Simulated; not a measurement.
### Simulated STM of Ir(100)-c(2x2)-P, top site

The cell holds 9 atoms: 8 Ir and 1 P. Its edges and angles: a = 3.840 Å, b = 3.840 Å, c = 25.289 Å, α = 90.0°, β = 90.0°, γ = 90.0°. Vacuum lies along c.

```
Ir P
1.0
     3.84000    0.00000    0.00000
     0.00000    3.84000    0.00000
     0.00000    0.00000   25.28911
Ir P
8 1
Direct
  0.00000 0.50000 0.33611
  0.50000 0.00000 0.33611
  0.00000 0.00000 0.41204
  0.50000 0.50000 0.41204
  0.00000 0.50000 0.48955
  0.50000 0.00000 0.48955
  0.00000 0.00000 0.56596
  0.50000 0.50000 0.56404
  0.00000 0.00000 0.64921
```

```yaml
method: plane-wave DFT, PBE, built-in PAW; Tersoff-Hamann images (and 3 further levels or steps)
program: unnamed code
settings_of_one_run: cutoff 420 eV, 16×16×1 k-mesh, Fermi-Dirac occupations, smearing width 0.05 eV, surface Ir(100)-c(2x2)-P, top site, biases (-0.2, -0.7, -1.5, 0.2, 0.7, 1.5) V, heights (3, 4.5) Å
cost: 6 runs, 6.2 min in all on 4 threads of Arm Neoverse V1, shared host (the runs of this entry)
notes: The program’s warnings: xc potential rough in thin density. The in-plane cell was held at the value typed in, not relaxed. Spin-orbit coupling is left out, which matters for the bands of elements this heavy.
work_function: 4.80 eV
filled_states_sample_bias_minus_0p2_v_setpoint_the_mean_density_at_3_a: corrugation 0.15 Å, highest over P
filled_states_sample_bias_minus_0p2_v_setpoint_the_mean_density_at_4p5_a: corrugation 0.011 Å, highest over Ir
filled_states_sample_bias_minus_0p7_v_setpoint_the_mean_density_at_3_a: corrugation 0.22 Å, highest over P
filled_states_sample_bias_minus_0p7_v_setpoint_the_mean_density_at_4p5_a: corrugation 0.036 Å, highest over P
filled_states_sample_bias_minus_1p5_v_setpoint_the_mean_density_at_3_a: corrugation 0.35 Å, highest over P
filled_states_sample_bias_minus_1p5_v_setpoint_the_mean_density_at_4p5_a: corrugation 0.10 Å, highest over P
empty_states_sample_bias_plus_0p2_v_setpoint_the_mean_density_at_3_a: corrugation 0.14 Å, highest 1.9 Å off the nearest upper atom (P)
empty_states_sample_bias_plus_0p2_v_setpoint_the_mean_density_at_4p5_a: corrugation 0.16 Å, highest over Ir
empty_states_sample_bias_plus_0p7_v_setpoint_the_mean_density_at_3_a: corrugation 0.19 Å, highest 1.9 Å off the nearest upper atom (P)
empty_states_sample_bias_plus_0p7_v_setpoint_the_mean_density_at_4p5_a: corrugation 0.12 Å, highest 1.9 Å off the nearest upper atom (P)
empty_states_sample_bias_plus_1p5_v_setpoint_the_mean_density_at_3_a: corrugation 0.21 Å, highest 1.3 Å off the nearest upper atom (P)
empty_states_sample_bias_plus_1p5_v_setpoint_the_mean_density_at_4p5_a: corrugation 0.046 Å, highest 1.9 Å off the nearest upper atom (P)
```

The bright spots lie over P or, by bias and height, over Ir in the filled states and over a site between the upper atoms or, by bias and height, over Ir in the empty states, with corrugations from 0.011 to 0.35 Å. Between 3 and 5 Å the density falls as exp(−2κz) with κ from 1.14 to 1.28 Å⁻¹, so the current drops by a factor of 9.9 to 13 per ångström.

[Logs are printed without paths, hosts, clocks, repeated set-up lines and the standing remarks that a program may print on its own settings, such as how far it seeks lower states.]

[Hosts, paths, dates, database ids (printed as entryN), source tags and the programs' standing remarks are cut or masked in the printed files.]
